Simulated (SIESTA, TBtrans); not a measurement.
# Green-function transport: 2 layers of CdO(001) between Ta(100) leads (relaxed at zero bias, lead layers held), first of a series, part 2 of 4

Aim: the trend of the conductance over a series that starts from 2 layers of CdO(001) between Ta(100) leads (relaxed at zero bias, lead layers held). The current runs along the third cell vector; the first and last atoms are layers of the leads.

SIESTA 5.4.2 and TBtrans 5.4.2; PBE, numerical atomic orbitals (DZP), PseudoDojo norm-conserving files converted to PSML; Green functions with half-infinite leads (the session's first sound run).

So far. Step 2 (Relaxation with the leads held): The path lists 13 of the run's 14 geometries; the energy of the last one is missing from the table. From the first geometry to the last the energy changes by -0.556 eV. Step 3 (Bulk run of the lead): SIESTA lists orbital radii in bohr. The longest on the lead's atoms, 6.78 bohr, is 3.59 Å, so two such orbitals overlap up to 7.17 Å; the nearest atoms of layers two apart are 8.63 Å apart.

## (4) Self-consistent junction, 0 V, 16 atoms, case layers 2

This step: PBE, numerical atomic orbitals (DZP), PseudoDojo norm-conserving files converted to PSML; periodic run of the junction (SIESTA 5.4.2).

System of this step: 2 layers of CdO(001) between Ta(100) leads as built, then relaxed. The cell holds 16 atoms: 12 Ta, 2 O and 2 Cd. Cell: a = 3.320 Å, b = 3.320 Å, c = 25.010 Å, α = 90.0°, β = 90.0°, γ = 90.0°. Regions: left electrode layer, 4 atoms (4 Ta); scattering region, 8 atoms (4 Ta, 2 O and 2 Cd); right electrode layer, 4 atoms (4 Ta). The structure's axis is c.

The junction runs as a periodic cell, and its Hamiltonian is saved for the transmission.

Input file DEV.fdf:

```
SystemLabel DEV
NumberOfAtoms 16
NumberOfSpecies 3
%block ChemicalSpeciesLabel
  1 73 Ta
  2 8 O
  3 48 Cd
%endblock ChemicalSpeciesLabel
LatticeConstant 1.0 Ang
%block LatticeVectors
  3.320000 0.000000 0.000000
  0.000000 3.320000 0.000000
  0.000000 0.000000 25.010000
%endblock LatticeVectors
AtomicCoordinatesFormat Ang
%block AtomicCoordinatesAndAtomicSpecies
  0.000000 0.000000 0.830000 1
  1.660000 1.660000 2.490000 1
  0.000000 0.000000 4.150000 1
  1.660000 1.660000 5.810000 1
  0.000000 0.000000 7.559689 1
  1.660000 1.660000 9.078680 1
  1.660000 1.660000 11.255091 2
  -0.000000 0.000000 11.017374 3
  -0.000000 -0.000000 13.755630 2
  1.660000 1.660000 13.992032 3
  0.000000 -0.000000 15.930096 1
  1.660000 1.660000 17.449526 1
  0.000000 0.000000 19.200000 1
  1.660000 1.660000 20.860000 1
  0.000000 0.000000 22.520000 1
  1.660000 1.660000 24.180000 1
%endblock AtomicCoordinatesAndAtomicSpecies
XC.Functional GGA
XC.Authors PBE
PAO.BasisSize DZP
PAO.EnergyShift 0.01 Ry
PAO.SplitNorm 0.15
Mesh.Cutoff 300 Ry
ElectronicTemperature 300 K
Spin non-polarized
MaxSCFIterations 200
SCF.MustConverge true
SCF.DM.Tolerance 0.0001
SCF.H.Tolerance 0.001 eV
SCF.Mixer.Method Pulay
SCF.Mixer.Weight 0.05
SCF.Mixer.History 10
WriteMullikenPop 1
%block kgrid.MonkhorstPack
  8 0 0 0.0
  0 8 0 0.0
  0 0 2 0.0
%endblock kgrid.MonkhorstPack
%block TS.Elecs
  Left
  Right
%endblock TS.Elecs
%block TS.Elec.Left
  HS ELEC.TSHS
  DM-init bulk
  chemical-potential Left
  semi-inf-direction -A3
  electrode-position 1
  bulk true
  Eta 0.0001 eV
  Out-of-core true
  tbt.Out-of-core false
%endblock TS.Elec.Left
%block TS.Elec.Right
  HS ELEC.TSHS
  DM-init bulk
  chemical-potential Right
  semi-inf-direction +A3
  electrode-position end -1
  bulk true
  Eta 0.0001 eV
  Out-of-core true
  tbt.Out-of-core false
%endblock TS.Elec.Right
%block TS.ChemPots
  Left
  Right
%endblock TS.ChemPots
%block TS.ChemPot.Left
  mu V/2
  contour.eq
    begin
      C-Left
      T-Left
    end
%endblock TS.ChemPot.Left
%block TS.Contour.C-Left
  part circle
  from -130.0 eV + V/2 to -10 kT + V/2
  points 40
  method g-legendre
%endblock TS.Contour.C-Left
%block TS.Contour.T-Left
  part tail
  from prev to inf
  points 10
  method g-fermi
%endblock TS.Contour.T-Left
%block TS.ChemPot.Right
  mu -V/2
  contour.eq
    begin
      C-Right
      T-Right
    end
%endblock TS.ChemPot.Right
%block TS.Contour.C-Right
  part circle
  from -130.0 eV - V/2 to -10 kT - V/2
  points 40
  method g-legendre
%endblock TS.Contour.C-Right
%block TS.Contour.T-Right
  part tail
  from prev to inf
  points 10
  method g-fermi
%endblock TS.Contour.T-Right
TS.Elecs.Neglect.Principal true
TS.Contours.Eq.Pole 2.5 eV
%block TS.Contours.nEq
  neq
%endblock TS.Contours.nEq
%block TS.Contour.nEq.neq
  part line
  from -|V|/2 - 5 kT to |V|/2 + 5 kT
  delta 0.02 eV
  method mid-rule
%endblock TS.Contour.nEq.neq
Diag.ParallelOverK true
SaveElectrostaticPotential true
DM.UseSaveDM true
SolutionMethod diagon
TS.HS.Save true
```

Command:

```console
$ OMP_NUM_THREADS=1 mpirun -n 4 siesta DEV.fdf > s0.scf0.out
```

Log:

```text
[set-up: chosen lines alone; mixer, timer, moment and ruler lines and repeats of a warning are left out throughout]
                           *  WELCOME TO SIESTA  *
reinit: Reading from file DEV.fdf
reinit: System Label: DEV
Semicore shell(s) with  8 electrons included in the valence for Ta
Semicore shell(s) with  8 electrons included in the valence for Cd
# WARNING: This information might be incomplete!
siesta: System type = bulk
initatomlists: Number of atoms, orbitals, and projectors:     16   292   446
redata: Spin configuration                          = none
redata: Mesh Cutoff                                 =   300.0000 Ry
redata: Max. number of SCF Iter                     =      200
Total number of electrons:   208.000000
siesta: k-grid: Number of k-points = 77
Attempting to read DM from file... Failed...
InitMesh: MESH = 36 x 36 x 270 = 349920
InitMesh: Mesh cutoff (required, used) =   300.000   322.108 Ry
[...]
iscf     Eharris(eV)        E_KS(eV)     FreeEng(eV)     dDmax    Ef(eV) dHmax(eV)
   scf:    1   -31543.690420   -31636.216573   -31636.240633  1.188273 -2.702266 43.336225
   scf:    2   -29030.706202   -30887.615412   -30887.657103  0.769575 -2.224630193.620469
   scf:    3   -31514.531716   -31666.627085   -31666.657812  0.726192 -2.653101 23.254217
   scf:    4   -31682.525516   -31677.182337   -31677.211718  0.067222 -2.648091 11.443000
   scf:    5   -31671.289681   -31680.071744   -31680.106601  0.201983 -2.735172 16.499340
   scf:    6   -31682.596479   -31681.840815   -31681.875322  0.022485 -2.751059 13.657024
   scf:    7   -31674.372302   -31683.851613   -31683.882827  0.165314 -2.879297 11.673575
   scf:    8   -31684.675381   -31684.426442   -31684.456048  0.072991 -2.950869 10.409292
   scf:    9   -31661.762500   -31681.502584   -31681.537018  0.070046 -2.930878 16.879233
   scf:   10   -31686.529144   -31687.538503   -31687.570902  0.089683 -3.031489  1.679932
   scf:   11   -31687.342886   -31687.453699   -31687.485954  0.003138 -3.036505  2.402388
   scf:   12   -31687.261041   -31687.580520   -31687.614907  0.049246 -3.098168  0.952074
   scf:   13   -31687.635842   -31687.659336   -31687.692770  0.021058 -3.080376  0.412081
   scf:   14   -31687.527098   -31687.627522   -31687.661231  0.009307 -3.085997  1.308225
   scf:   15   -31687.667655   -31687.666969   -31687.700432  0.005879 -3.088064  0.046585
   scf:   16   -31687.667938   -31687.667634   -31687.701063  0.003491 -3.088247  0.097631
   scf:   17   -31687.667892   -31687.667826   -31687.701289  0.000808 -3.089481  0.018451
   scf:   18   -31687.667907   -31687.667869   -31687.701340  0.000390 -3.089673  0.018852
   scf:   19   -31687.668008   -31687.667953   -31687.701462  0.001536 -3.090639  0.011535
   scf:   20   -31687.667967   -31687.667961   -31687.701473  0.000291 -3.090663  0.008761
   scf:   21   -31687.667960   -31687.667961   -31687.701482  0.000224 -3.091029  0.009807
   scf:   22   -31687.667955   -31687.667958   -31687.701501  0.000558 -3.091802  0.006453
   scf:   23   -31687.667939   -31687.667949   -31687.701513  0.000472 -3.092345  0.002701
   scf:   24   -31687.667938   -31687.667944   -31687.701515  0.000164 -3.092439  0.001012
   scf:   25   -31687.667943   -31687.667943   -31687.701516  0.000019 -3.092455  0.000933
SCF Convergence by DM+H criterion
max |DM_out - DM_in|         :     0.0000187966
max |H_out - H_in|      (eV) :     0.0009329122
SCF cycle converged after 25 iterations
[...]
siesta: E_KS(eV) =           -31687.6679
[...]
Max    0.615940    constrained
[...]
siesta: Final energy (eV):
siesta:  Band Struct. =   -6330.855043
siesta:       Kinetic =    9534.282500
siesta:       Hartree =    6904.957984
siesta:         Edftu =       0.000000
siesta:       Eso     =       0.000000
siesta:    Ext. field =       0.000000
siesta:         Exch. =   -5953.699264
siesta:         Corr. =    -419.034387
siesta:     Bulk bias =       0.000000
siesta:   Exch.-corr. =   -6372.733651
siesta:  Ion-electron =  -24950.971729
siesta:       Ion-ion =  -16803.203048
siesta:       Ekinion =       0.000000
siesta: D3 dispersion =       0.000000
siesta:         Total =  -31687.667943
siesta:         Fermi =      -3.092455
siesta: Atomic forces (eV/Ang):
siesta:      1    0.000000   -0.000000    0.056378
siesta:      2    0.000000   -0.000000    0.084246
siesta:      3   -0.000000   -0.000000   -0.137160
siesta:      4    0.000000   -0.000000    0.611220
siesta:      5    0.000000   -0.000000    0.081299
siesta:      6    0.000000    0.000000   -0.048016
siesta:      7   -0.000000    0.000000   -0.094449
siesta:      8   -0.000000   -0.000000    0.154935
siesta:      9   -0.000000   -0.000000    0.092205
siesta:     10    0.000000    0.000000   -0.157999
siesta:     11   -0.000000    0.000000    0.056605
siesta:     12    0.000000   -0.000000   -0.076246
siesta:     13   -0.000000    0.000000   -0.615940
siesta:     14    0.000000   -0.000000    0.135190
siesta:     15   -0.000000   -0.000000   -0.083824
siesta:     16    0.000000   -0.000000   -0.056252
siesta: ----------------------------------------
siesta:    Tot   -0.000000   -0.000000    0.002191
[...]
WARNING: BASIS_ENTHALPY and BASIS_HARRIS_ENTHALPY files are deprecated. They will be removed in future releases.
[...]
Mulliken Atomic Populations:
Atom #   charge [q] valence [e]  Species
     1    -0.000141   13.000141  Ta
     2     0.001533   12.998467  Ta
     3    -0.021887   13.021887  Ta
     4     0.039770   12.960230  Ta
     5    -0.046860   13.046860  Ta
     6     0.055877   12.944123  Ta
     7    -0.481788    6.481788  O
     8     0.453317   19.546683  Cd
     9    -0.482223    6.482223  O
    10     0.453657   19.546343  Cd
    11     0.055994   12.944006  Ta
    12    -0.046495   13.046495  Ta
    13     0.039807   12.960193  Ta
    14    -0.021968   13.021968  Ta
    15     0.001539   12.998461  Ta
    16    -0.000134   13.000134  Ta
--------------------
 Total    -0.000000
[...]
Job completed
Job completed
```

Run time: 87 s. Hardware: 4 MPI ranks of Arm Neoverse V1, shared host; peak memory 1.1 GiB.

Numbers from this step:

```
free energy  : -31687.7015 eV
Fermi energy : -3.092 eV
orbitals     : 292
lead step    : 0.003138 eV
```

This run is periodic; the leads' self-energies come in only at the next step. Counted from each run's Fermi level, the end layer's on-site energies lie 0.0031 eV from those of the bulk electrode, a small step on average.

## (5) Transmission at zero bias, 16 atoms, case layers 2

This step: PBE, numerical atomic orbitals (DZP), PseudoDojo norm-conserving files converted to PSML; Hamiltonian of the periodic cell between leads' self-energies (TBtrans 5.4.2).

With the Hamiltonian fixed, the transmission follows on an energy grid along the real axis; no further self-consistency is needed.

Input file TBT.fdf:

```
TS.Voltage 0 eV
TBT.HS DEV.TSHS
%block TBT.k
  16 0 0 0.0
  0 16 0 0.0
  0 0 1 0.0
%endblock TBT.k
%block TBT.Contour.line
  from -1.02 eV to 1.02 eV
  delta 0.04 eV
  method mid-rule
%endblock TBT.Contour.line
TBT.T.Bulk true
TBT.DOS.Gf true
TBT.T.Eig 0
TBT.Elecs.Eta 0.0001 eV
%include DEV.fdf
```

Command:

```console
$ OMP_NUM_THREADS=1 mpirun -n 4 tbtrans TBT.fdf > s0.tbt0.out
```

Log:

```text
[set-up: chosen lines alone; mixer, timer, moment and ruler lines and repeats of a warning are left out throughout]
                           *  WELCOME TO TBtrans  *
reinit: Reading from file TBT.fdf
reinit: System Label: DEV
tbt: Number of transport k-points = 130
tbt: Electronic temperature (reference)             =  300.0000 K
tbt: No applied bias
tbt:           >> Electrodes <<
tbt: >> Left
tbt:   Chemical shift                               =    0.000000 eV
tbt:   Electronic temperature                       =  300.000000 K
tbt:   Electrode self-energy imaginary Eta          =  0.1000E-03 eV
tbt: >> Right
tbt:   Chemical shift                               =    0.000000 eV
tbt:   Electronic temperature                       =  300.000000 K
tbt:   Electrode self-energy imaginary Eta          =  0.1000E-03 eV
ts:              >> TBtrans contour <<
 Left principal cell is perfect!
 Right principal cell is perfect!
Region (8): [A]-device
  [ 5 -- 12 ]
  [ 1 -- 4 ]
  [ 5 -- 8 ]
  [ 13 -- 16 ]
  [ 9 -- 12 ]
Region (3): [TRI] device region
tbt: [memory] sum of electrode and sparse: 9.613 MB
tbt: Estimated file size of DEV.TBT.nc: 7.469 MB
[...]
Currents (ensure entire Fermi function window):
Left -> Right, V [V] / I [A]:  0.00000     V /  0.00000     A
Left -> Right, V [V] / P [W]:  0.00000     V /  0.00000     W
```

Run time: 1.7 min. Hardware: 4 MPI ranks; peak memory 0.24 GiB.

Numbers from this step:

```yaml
transmission_at_the_fermi_level: 0.05033
open_channels_of_the_lead: 2.557
conductance: 0.05137 G₀
conductance_per_area: 3.61e13 S/m²
```

One spin. The transmission by energy, zero at the Fermi level:

| energy (eV) | transmission |
| --- | --- |
| -1.000 | 0.0153 |
| -0.920 | 0.0173 |
| -0.880 | 0.0196 |
| -0.800 | 0.0244 |
| -0.760 | 0.0559 |
| -0.720 | 0.0244 |
| -0.640 | 0.0158 |
| -0.600 | 0.0233 |
| -0.520 | 0.0226 |
| -0.440 | 0.0273 |
| -0.400 | 0.0699 |
| -0.360 | 0.0666 |
| -0.320 | 0.0452 |
| -0.240 | 0.0327 |
| -0.160 | 0.0422 |
| -0.120 | 0.0433 |
| -0.040 | 0.0481 |
| 0.000 | 0.0503 |
| 0.040 | 0.0586 |
| 0.120 | 0.0516 |
| 0.160 | 0.0565 |
| 0.200 | 0.0594 |
| 0.240 | 0.0413 |
| 0.320 | 0.0290 |
| 0.360 | 0.0292 |
| 0.440 | 0.0443 |
| 0.520 | 0.0288 |
| 0.560 | 0.0918 |
| 0.600 | 0.0432 |
| 0.640 | 0.0390 |
| 0.720 | 0.0721 |
| 0.800 | 0.0307 |
| 0.880 | 0.0507 |
| 0.920 | 0.0746 |
| 1.000 | 0.106 |

At the mean Fermi level; k in fractions of b1, b2. Transmission by k, the first 40 of 130 rows:

| k1 | k2 | weight | t |
| --- | --- | --- | --- |
| -0.4375 | 0 | 0.007812 | 0.04073 |
| -0.375 | 0 | 0.007812 | 0.04113 |
| -0.3125 | 0 | 0.007812 | 0.08082 |
| -0.25 | 0 | 0.007812 | 0.01074 |
| -0.1875 | 0 | 0.007812 | 0.9172 |
| -0.125 | 0 | 0.007812 | 0.02686 |
| -0.0625 | 0 | 0.007812 | 1.71e-4 |
| 0 | 0 | 0.003906 | 1.57e-9 |
| 0.5 | 0 | 0.003906 | 0.04924 |
| -0.4375 | 0.0625 | 0.007812 | 0.05599 |
| -0.375 | 0.0625 | 0.007812 | 0.03992 |
| -0.3125 | 0.0625 | 0.007812 | 0.02395 |
| -0.25 | 0.0625 | 0.007812 | 0.007167 |
| -0.1875 | 0.0625 | 0.007812 | 0.1471 |
| -0.125 | 0.0625 | 0.007812 | 0.1095 |
| -0.0625 | 0.0625 | 0.007812 | 1.18e-9 |
| 0 | 0.0625 | 0.007812 | 1.71e-4 |
| 0.0625 | 0.0625 | 0.007812 | 1.18e-9 |
| 0.125 | 0.0625 | 0.007812 | 0.1095 |
| 0.1875 | 0.0625 | 0.007812 | 0.1471 |
| 0.25 | 0.0625 | 0.007812 | 0.007167 |
| 0.3125 | 0.0625 | 0.007812 | 0.02395 |
| 0.375 | 0.0625 | 0.007812 | 0.03992 |
| 0.4375 | 0.0625 | 0.007812 | 0.05599 |
| 0.5 | 0.0625 | 0.007812 | 0.06704 |
| -0.4375 | 0.125 | 0.007812 | 0.0437 |
| -0.375 | 0.125 | 0.007812 | 0.005634 |
| -0.3125 | 0.125 | 0.007812 | 4.34e-4 |
| -0.25 | 0.125 | 0.007812 | 0.002221 |
| -0.1875 | 0.125 | 0.007812 | 0.0196 |
| -0.125 | 0.125 | 0.007812 | 0.9762 |
| -0.0625 | 0.125 | 0.007812 | 0.1095 |
| 0 | 0.125 | 0.007812 | 0.02686 |
| 0.0625 | 0.125 | 0.007812 | 0.1095 |
| 0.125 | 0.125 | 0.007812 | 0.9762 |
| 0.1875 | 0.125 | 0.007812 | 0.0196 |
| 0.25 | 0.125 | 0.007812 | 0.002221 |
| 0.3125 | 0.125 | 0.007812 | 4.34e-4 |
| 0.375 | 0.125 | 0.007812 | 0.005634 |
| 0.4375 | 0.125 | 0.007812 | 0.0437 |

Mulliken DOS an atom, one spin over height of the atomic layer and energy from the Fermi level.

Ten even steps from '0' (0.04 states/eV) to '9' (4.37 states/eV), each cell a mean:
```
300001
000000
000000
120021
120022
110011
200002
200003
500003
800009
400005
300004
300003
300003
410014
310014
300003
300003
200003
200003
200003
200002
```
Columns: height of the atomic layer (Å) from 7.56 to 17.4 (not evenly spaced); rows upwards: energy from the Fermi level (eV) from -1 to 1.

One spin. Table of open channels of the lead by energy, zero at the Fermi level:

```csv
energy (eV),open channels of the lead
-1.000,2.18
-0.920,2.12
-0.880,2.10
-0.800,2.18
-0.720,2.21
-0.640,2.24
-0.600,2.28
-0.520,2.38
-0.440,2.63
-0.360,2.85
-0.320,3.10
-0.240,3.01
-0.160,2.81
-0.120,2.78
-0.040,2.57
0.000,2.56
0.040,2.56
0.120,2.26
0.160,2.10
0.240,2.00
0.320,1.95
0.360,1.95
0.440,1.78
0.520,1.62
0.600,1.42
0.640,1.31
0.720,1.04
0.800,0.961
0.880,0.992
0.920,0.992
1.000,0.898
```

One spin; device region. Density of states, device against energy, zero at the Fermi level; read off at these points:

```
energy (eV)  density of states, device (states/eV)
     -1.000                                   3.26
     -0.960                                   3.47
     -0.880                                   3.52
     -0.840                                   3.75
     -0.800                                   3.48
     -0.720                                   3.46
     -0.680                                   3.49
     -0.640                                   3.43
     -0.560                                   4.94
     -0.520                                   3.62
     -0.440                                   4.12
     -0.400                                   5.42
     -0.360                                   6.28
     -0.280                                   4.36
     -0.240                                   4.27
     -0.200                                   4.29
     -0.120                                   4.23
     -0.080                                   4.24
     -0.040                                   4.38
      0.000                                   4.69
      0.040                                   4.89
      0.080                                   6.23
      0.120                                   9.79
      0.200                                   4.74
      0.240                                   5.90
      0.280                                   2.97
      0.360                                   4.22
      0.400                                   3.64
      0.440                                   2.93
      0.520                                   2.34
      0.560                                   7.00
      0.640                                   2.76
      0.680                                   6.17
      0.720                                   2.94
      0.800                                   1.47
      0.840                                   1.32
      0.880                                   1.92
      0.960                                   2.25
      1.000                                   4.97
```

The conductance is 0.0514 G0. The layers next to the electrodes carry up to 3.2 times the density of states of their neighbours, as a mean over the energy window, which a clean join to the bulk electrodes would not give, so these densities of states aren't the junction's own. In two junctions of this kind that were run again with their own Hamiltonian in the electrode layers, the excess vanished and the conductance moved by 4 and 5 % (one of them with a smaller broadening too); single k-points can move more. By hand: With G0 = 2e²/h = 77.48 µS, G = 0.0514 × 77.48 µS = 3.98 µS, a resistance of 251 kΩ a cell. Per area that is a resistance of 0.0277 Ω µm².

## (6) The junction at zero bias, 19 atoms, case layers 3

This step: PBE, numerical atomic orbitals (DZP), PseudoDojo norm-conserving files converted to PSML; periodic run of the junction (SIESTA 5.4.2).

System of this step: 3 layers of CdO(001) between Ta(100) leads as built, then relaxed. The cell holds 19 atoms: 13 Ta, 3 O and 3 Cd. Cell: a = 3.320 Å, b = 3.320 Å, c = 29.020 Å, α = 90.0°, β = 90.0°, γ = 90.0°. Regions: left electrode layer, 4 atoms (4 Ta); scattering region, 11 atoms (5 Ta, 3 O and 3 Cd); right electrode layer, 4 atoms (4 Ta). The structure's axis is c.

Changed here: layers 3.

Changes to DEV.fdf since step 4:

```diff
@@ -1,3 +1,3 @@
 SystemLabel DEV
-NumberOfAtoms 16
+NumberOfAtoms 19
 NumberOfSpecies 3
@@ -12,3 +12,3 @@
   0.000000 3.320000 0.000000
-  0.000000 0.000000 25.010000
+  0.000000 0.000000 29.020000
 %endblock LatticeVectors
@@ -20,14 +20,17 @@
   1.660000 1.660000 5.810000 1
-  0.000000 0.000000 7.559689 1
-  1.660000 1.660000 9.078680 1
-  1.660000 1.660000 11.255091 2
-  -0.000000 0.000000 11.017374 3
-  -0.000000 -0.000000 13.755630 2
-  1.660000 1.660000 13.992032 3
-  0.000000 -0.000000 15.930096 1
-  1.660000 1.660000 17.449526 1
-  0.000000 0.000000 19.200000 1
-  1.660000 1.660000 20.860000 1
-  0.000000 0.000000 22.520000 1
-  1.660000 1.660000 24.180000 1
+  0.000000 0.000000 7.549028 1
+  1.660000 1.660000 9.061088 1
+  1.660000 1.660000 11.200934 2
+  0.000000 0.000000 11.060094 3
+  0.000000 0.000000 13.663412 2
+  1.660000 1.660000 13.678190 3
+  1.660000 1.660000 16.125170 2
+  0.000000 0.000000 16.292326 3
+  1.660000 1.660000 18.260958 1
+  0.000000 0.000000 19.766165 1
+  1.660000 1.660000 21.485471 1
+  0.000000 0.000000 23.210000 1
+  1.660000 1.660000 24.870000 1
+  0.000000 0.000000 26.530000 1
+  1.660000 1.660000 28.190000 1
 %endblock AtomicCoordinatesAndAtomicSpecies
```

Command:

```console
$ OMP_NUM_THREADS=1 mpirun -n 4 siesta DEV.fdf > s1.scf0.out
```

Log:

```text
[...]
initatomlists: Number of atoms, orbitals, and projectors:     19   343   509
siesta: k-grid: Number of k-points = 77
Attempting to read DM from file... Failed...
InitMesh: MESH = 36 x 36 x 320 = 414720
[...]
iscf     Eharris(eV)        E_KS(eV)     FreeEng(eV)     dDmax    Ef(eV) dHmax(eV)
[...]
scf:   25   -38677.903519   -38677.903536   -38677.938616  0.000256 -3.071271  0.004394
   scf:   26   -38677.903500   -38677.903518   -38677.938619  0.000281 -3.071478  0.001726
   scf:   27   -38677.903502   -38677.903510   -38677.938620  0.000099 -3.071577  0.001477
   scf:   28   -38677.903505   -38677.903508   -38677.938620  0.000040 -3.071637  0.000702
[...]
SCF Convergence by DM+H criterion
max |DM_out - DM_in|         :     0.0000402842
max |H_out - H_in|      (eV) :     0.0007024666
SCF cycle converged after 28 iterations
siesta:         Total =  -38677.903508
siesta:         Fermi =      -3.071637
Job completed
```

Wall time 2.2 min (4 MPI ranks); peak memory 1.1 GiB.

This step gave:

```yaml
free_energy: -38677.9386 eV
fermi_energy: -3.072 eV
orbitals: 343
lead_step: 0.01262 eV
```

Counted from each run's Fermi level, the end layer's on-site energies lie 0.013 eV from those of the bulk electrode, a small step on average.

(Continued in part 3 of 4.)

[Logs are printed without paths, hosts, clocks, repeated set-up lines and the standing remarks that a program may print on its own settings, such as how far it seeks lower states.]

[Hosts, paths, dates, database ids (printed as entryN), source tags and the programs' standing remarks are cut or masked in the printed files.]

[The hand estimate by Mott's formula is printed only where it lies within 25 % of the full integral.]
